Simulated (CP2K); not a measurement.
# Inner-shell spectrum of cyanamide, part 2 of 3

Where do the core excitations of cyanamide lie (C K and N K edges), and which settings decide that?

CP2K 2026.2; core excitations of cyanamide by linear-response TDDFT with core-valence separation.

So far. Step 2 (Relaxing the start structure): The optimisation converged. Bond lengths (Å): N1–C2 1.349, C2–N3 1.171, N–H 1.017. Step 4 (GW2X correction, C K edge): Against PBEh(45%) in aug-cc-pVTZ, the leading line moves by +5.35 eV, to 288.19 eV.

## (5) N K edge, PBEh(45%), aug-cc-pVTZ

Level of this step: core excitations by linear-response TDDFT with core-valence separation, all-electron GAPW, PBEh(45%) (CP2K).

One atom of each bonding pattern is excited: N1 (bonded to C and 2 H) and N3 (bonded to C).

The input, run.inp:

```
&GLOBAL
  PROJECT mol
  RUN_TYPE ENERGY
  PRINT_LEVEL LOW
  PREFERRED_DIAG_LIBRARY SCALAPACK
&END GLOBAL
&FORCE_EVAL
  &DFT
    BASIS_SET_FILE_NAME EMSL_BASIS_SETS
    POTENTIAL_FILE_NAME POTENTIAL
    AUTO_BASIS RI_XAS MEDIUM
    CHARGE 0
    &MGRID
      CUTOFF 300
      REL_CUTOFF 50
      NGRIDS 5
    &END MGRID
    &QS
      METHOD GAPW
    &END QS
    &POISSON
      PERIODIC NONE
      PSOLVER WAVELET
    &END POISSON
    &SCF
      SCF_GUESS RESTART
      EPS_SCF 1.0E-07
      MAX_SCF 60
    &END SCF
    &XC
      &XC_FUNCTIONAL
        &HYB_GGA_XC_PBEH
          _BETA 0.45
        &END HYB_GGA_XC_PBEH
      &END XC_FUNCTIONAL
      &HF
        FRACTION 0.45
        &MEMORY
          MAX_MEMORY 3000
        &END MEMORY
      &END HF
    &END XC
    &XAS_TDP
      &DONOR_STATES
        DEFINE_EXCITED BY_INDEX
        ATOM_LIST 1 3
        STATE_TYPES 1s 1s
        N_SEARCH 3
        LOCALIZE
      &END DONOR_STATES
      TAMM_DANCOFF T
      N_EXCITED 30
      GRID N 150 200
      &KERNEL
        RI_REGION 3
        &XC_FUNCTIONAL
          &HYB_GGA_XC_PBEH
            _BETA 0.45
          &END HYB_GGA_XC_PBEH
        &END XC_FUNCTIONAL
        &EXACT_EXCHANGE
          FRACTION 0.45
        &END EXACT_EXCHANGE
      &END KERNEL
    &END XAS_TDP
    &LOCALIZE
    &END LOCALIZE
  &END DFT
  &SUBSYS
    &CELL
      ABC 12 12 12
      PERIODIC NONE
    &END CELL
    &TOPOLOGY
      &CENTER_COORDINATES
      &END CENTER_COORDINATES
    &END TOPOLOGY
    &COORD
      N    -0.583901    0.017523    0.187460
      C     0.757167   -0.033360    0.055258
      N     1.926329   -0.073152    0.005468
      H    -1.014959    0.892376   -0.102136
      H    -1.084637   -0.803387   -0.146049
    &END COORD
    &KIND N
      BASIS_SET aug-cc-pVTZ
      POTENTIAL ALL
    &END KIND
    &KIND C
      BASIS_SET aug-cc-pVTZ
      POTENTIAL ALL
    &END KIND
    &KIND H
      BASIS_SET aug-cc-pVTZ
      POTENTIAL ALL
    &END KIND
  &END SUBSYS
&END FORCE_EVAL
```

Run with:

```sh
> OMP_NUM_THREADS=2 cp2k.psmp -i run.inp -o run.out
```

Numbers of over 12 decimals in the logs are rounded to 6 here.

What it wrote:

```text
 [... SCF ...]
 Total energy:                                              -148.670735
 [...]
  # Start of calculations for donor state of type 1s for atom   1 of kind N
    The following localized MO(s) have been associated with the donor state(s)
    based on the overlap with the components of a minimal STO basis:
                                             Spin   MO index     overlap(sum)
                                                1          1          1.00278
[...]
Mulliken population analysis retricted to the associated MO(s) yields:
                                                  Spin  MO index     charge
                                                     1         2      1.007
    Calculations done:
    First singlet XAS excitation energy (eV):                394.917539
  !===========================================================================!
  !     End of TDDFPT driven X-rays absorption spectroscopy calculations      !
  !===========================================================================!
 ENERGY| Total FORCE_EVAL ( QS ) energy [hartree]           -148.670735
```

It took 24 s on 2 threads of Arm Neoverse V2, shared host; peak memory 1.9 GiB.

184 basis functions. The leading line of an atom is its first one with 35 % of the strongest within 2.5 eV of its lowest line over the strength cut. The first lines with a strength over 0.0015, states within 0.01 eV together:

```csv
atom,energy (eV),states,"strength, one atom"
N1 (bonded to C and 2 H),398.43,1,0.0047
,399.14,1,0.0197
,400.33,1,0.0247
,400.47,1,0.0102
,401.00,1,0.0194
,401.21,1,0.0017
,401.79,1,0.0073
N3 (bonded to C),394.92,1,0.0594
,396.38,1,0.0522
,397.71,1,0.0026
,400.15,1,0.0059
,401.77,1,0.0040
,402.13,1,0.0047
,402.60,1,0.0043
```

On this uncorrected scale the thresholds (GW2X ionisation energy less its shift, from the run below) lie at N1 402.1 and N3 400.1 eV; lines above them are discretised continuum.

Broadened with Gaussians of full width 0.5 eV, alike atoms added (oscillator strength per eV; rows of zeros left out):

```csv
E (eV),sum,N1,N3
394.25,0.001,0.000,0.001
394.50,0.016,0.000,0.016
394.75,0.081,0.000,0.081
395.00,0.103,0.000,0.103
395.25,0.033,0.000,0.033
395.50,0.003,0.000,0.003
395.75,0.001,0.000,0.001
396.00,0.020,0.000,0.020
396.25,0.081,0.000,0.081
396.50,0.084,0.000,0.084
396.75,0.022,0.000,0.022
397.00,0.002,0.000,0.002
397.25,0.001,0.000,0.001
397.50,0.003,0.000,0.003
397.75,0.005,0.000,0.005
398.00,0.003,0.001,0.002
398.25,0.006,0.006,0.000
398.50,0.009,0.009,0.000
398.75,0.010,0.009,0.000
399.00,0.031,0.029,0.001
399.25,0.035,0.033,0.003
399.50,0.012,0.009,0.003
399.75,0.007,0.002,0.005
400.00,0.026,0.016,0.010
400.25,0.065,0.054,0.011
400.50,0.059,0.054,0.005
400.75,0.035,0.033,0.002
401.00,0.042,0.039,0.002
401.25,0.025,0.022,0.003
401.50,0.014,0.010,0.004
401.75,0.034,0.024,0.010
402.00,0.051,0.039,0.012
402.25,0.050,0.039,0.011
402.50,0.034,0.020,0.014
402.75,0.026,0.009,0.017
403.00,0.025,0.017,0.008
403.25,0.028,0.025,0.003
403.50,0.024,0.014,0.010
403.75,0.018,0.002,0.015
404.00,0.006,0.000,0.006
404.25,0.002,0.000,0.002
404.50,0.006,0.000,0.005
404.75,0.009,0.003,0.007
405.00,0.010,0.008,0.003
405.25,0.011,0.010,0.002
405.50,0.008,0.005,0.003
405.75,0.007,0.004,0.003
406.00,0.008,0.007,0.001
406.25,0.016,0.016,0.000
406.50,0.015,0.015,0.001
406.75,0.016,0.015,0.001
407.00,0.023,0.021,0.002
407.25,0.030,0.021,0.009
407.50,0.040,0.024,0.015
407.75,0.028,0.017,0.011
408.00,0.031,0.013,0.018
408.25,0.041,0.017,0.024
```

## (6) GW2X correction, N K edge

Changed: GW2X switched on. The orbitals of the earlier run with this functional and basis are copied in, so most of the SCF is skipped.

Changes to run.inp since step 5:

```diff
@@ -64,2 +64,4 @@
       &END KERNEL
+      &GW2X
+      &END GW2X
     &END XAS_TDP
```

What it wrote:

```text
 [... SCF ...]
 Total energy:                                              -148.670735
 [...]
  # Start of calculations for donor state of type 1s for atom   1 of kind N
    The following localized MO(s) have been associated with the donor state(s)
    based on the overlap with the components of a minimal STO basis:
                                             Spin   MO index     overlap(sum)
                                                1          1          1.00278
[...]
4                        0.000454
      Final GW2X shift for this donor MO (eV):   3.709194
    Calculations done:
    First singlet XAS excitation energy (eV):                398.626734
    Ionization potentials for XPS (GW2X):                    403.812481
  !===========================================================================!
  !     End of TDDFPT driven X-rays absorption spectroscopy calculations      !
  !===========================================================================!
 ENERGY| Total FORCE_EVAL ( QS ) energy [hartree]           -147.958710
```

It took 24 s on 2 threads; peak memory 2.1 GiB.

The closing ENERGY line (-147.959 Ha) differs from the SCF total energy (-148.671 Ha); it is printed after the GW2X step and isn't used here.

Against PBEh(45%) in aug-cc-pVTZ, the leading lines move by +4.29 eV (N1, to 403.43) and +3.71 eV (N3, to 398.63).

```csv
atom,GW2X shift (eV),core ionisation energy (eV),leading line (eV),term value (eV)
N1,4.28,406.36,403.43,2.93
N3,3.71,403.81,398.63,5.18
```

## (7) Another functional, C K edge

Changed: functional from PBEh(45%) to BHandHLYP.

The input, run.inp:

```
&GLOBAL
  PROJECT mol
  RUN_TYPE ENERGY
  PRINT_LEVEL LOW
  PREFERRED_DIAG_LIBRARY SCALAPACK
&END GLOBAL
&FORCE_EVAL
  &DFT
    BASIS_SET_FILE_NAME EMSL_BASIS_SETS
    POTENTIAL_FILE_NAME POTENTIAL
    AUTO_BASIS RI_XAS MEDIUM
    CHARGE 0
    &MGRID
      CUTOFF 300
      REL_CUTOFF 50
      NGRIDS 5
    &END MGRID
    &QS
      METHOD GAPW
    &END QS
    &POISSON
      PERIODIC NONE
      PSOLVER WAVELET
    &END POISSON
    &SCF
      SCF_GUESS ATOMIC
      EPS_SCF 1.0E-07
      MAX_SCF 60
    &END SCF
    &XC
      &XC_FUNCTIONAL
        &HYB_GGA_XC_BHANDHLYP
        &END HYB_GGA_XC_BHANDHLYP
      &END XC_FUNCTIONAL
      &HF
        FRACTION 0.5
        &MEMORY
          MAX_MEMORY 3000
        &END MEMORY
      &END HF
    &END XC
    &XAS_TDP
      &DONOR_STATES
        DEFINE_EXCITED BY_INDEX
        ATOM_LIST 2
        STATE_TYPES 1s
        N_SEARCH 3
        LOCALIZE
      &END DONOR_STATES
      TAMM_DANCOFF T
      N_EXCITED 30
      GRID C 150 200
      &KERNEL
        RI_REGION 3
        &XC_FUNCTIONAL
          &HYB_GGA_XC_BHANDHLYP
          &END HYB_GGA_XC_BHANDHLYP
        &END XC_FUNCTIONAL
        &EXACT_EXCHANGE
          FRACTION 0.5
        &END EXACT_EXCHANGE
      &END KERNEL
    &END XAS_TDP
    &LOCALIZE
    &END LOCALIZE
  &END DFT
  &SUBSYS
    &CELL
      ABC 12 12 12
      PERIODIC NONE
    &END CELL
    &TOPOLOGY
      &CENTER_COORDINATES
      &END CENTER_COORDINATES
    &END TOPOLOGY
    &COORD
      N    -0.583901    0.017523    0.187460
      C     0.757167   -0.033360    0.055258
      N     1.926329   -0.073152    0.005468
      H    -1.014959    0.892376   -0.102136
      H    -1.084637   -0.803387   -0.146049
    &END COORD
    &KIND N
      BASIS_SET aug-cc-pVTZ
      POTENTIAL ALL
    &END KIND
    &KIND C
      BASIS_SET aug-cc-pVTZ
      POTENTIAL ALL
    &END KIND
    &KIND H
      BASIS_SET aug-cc-pVTZ
      POTENTIAL ALL
    &END KIND
  &END SUBSYS
&END FORCE_EVAL
```

What it wrote:

```text
 [... SCF ...]
 Total energy:                                              -148.753580
 [...]
  # Start of calculations for donor state of type 1s for atom   2 of kind C
    The following localized MO(s) have been associated with the donor state(s)
    based on the overlap with the components of a minimal STO basis:
                                             Spin   MO index     overlap(sum)
                                                1          3          1.01018
    The next best overlap for spin 1 is 0.00000 for MO with index    1
    Mulliken population analysis retricted to the associated MO(s) yields:
                                                  Spin  MO index     charge
                                                     1         3      1.012
    Calculations done:
    First singlet XAS excitation energy (eV):                284.795972
  !===========================================================================!
  !     End of TDDFPT driven X-rays absorption spectroscopy calculations      !
  !===========================================================================!
 ENERGY| Total FORCE_EVAL ( QS ) energy [hartree]           -148.753580
```

The job ended after 54 s (2 threads; peak memory 1.9 GiB; 93 s of CPU time).

Against PBEh(45%) in aug-cc-pVTZ, the leading line moves by +1.96 eV, to 284.80 eV; the strength of C2's goes from 0.0577 to 0.0618. The next line of C2 over the strength cut lies 0.73 eV higher, against 0.81.

## (8) Another functional, N K edge

Changed: functional from PBEh(45%) to PBE.

Changes to run.inp since step 5:

```diff
@@ -25,3 +25,3 @@
     &SCF
-      SCF_GUESS RESTART
+      SCF_GUESS ATOMIC
       EPS_SCF 1.0E-07
@@ -31,12 +31,5 @@
       &XC_FUNCTIONAL
-        &HYB_GGA_XC_PBEH
-          _BETA 0.45
-        &END HYB_GGA_XC_PBEH
+        &PBE
+        &END PBE
       &END XC_FUNCTIONAL
-      &HF
-        FRACTION 0.45
-        &MEMORY
-          MAX_MEMORY 3000
-        &END MEMORY
-      &END HF
     &END XC
@@ -56,9 +49,5 @@
         &XC_FUNCTIONAL
-          &HYB_GGA_XC_PBEH
-            _BETA 0.45
-          &END HYB_GGA_XC_PBEH
+          &PBE
+          &END PBE
         &END XC_FUNCTIONAL
-        &EXACT_EXCHANGE
-          FRACTION 0.45
-        &END EXACT_EXCHANGE
       &END KERNEL
```

What it wrote:

```text
 [... SCF ...]
 Total energy:                                              -148.671530
 [...]
  # Start of calculations for donor state of type 1s for atom   1 of kind N
    The following localized MO(s) have been associated with the donor state(s)
    based on the overlap with the components of a minimal STO basis:
                                             Spin   MO index     overlap(sum)
                                                1          1          1.00539
[...]
Mulliken population analysis retricted to the associated MO(s) yields:
                                                  Spin  MO index     charge
                                                     1         2      1.012
    Calculations done:
    First singlet XAS excitation energy (eV):                379.080634
  !===========================================================================!
  !     End of TDDFPT driven X-rays absorption spectroscopy calculations      !
  !===========================================================================!
 ENERGY| Total FORCE_EVAL ( QS ) energy [hartree]           -148.671530
```

Elapsed: 44 s, on 2 threads; peak memory 1.1 GiB; 71 s of CPU time.

Against PBEh(45%) in aug-cc-pVTZ, the leading lines move by -16.31 eV (N1, to 382.83) and -14.89 eV (N3, to 380.03); the strength of N1's goes from 0.0197 to 0.0041, so the two may not be the same state. The next line of N1 over the strength cut lies 0.34 eV higher, against 1.19.

(Continued in part 3 of 3.)

[Banner, clock and machine lines of the logs are left out without a mark of their own.]

[Logs are printed without paths, hosts, clocks, repeated set-up lines and the standing remarks that a program may print on its own settings, such as how far it seeks lower states.]

[Hosts, paths, dates, database ids (printed as entryN), source tags and the programs' standing remarks are cut or masked in the printed files.]
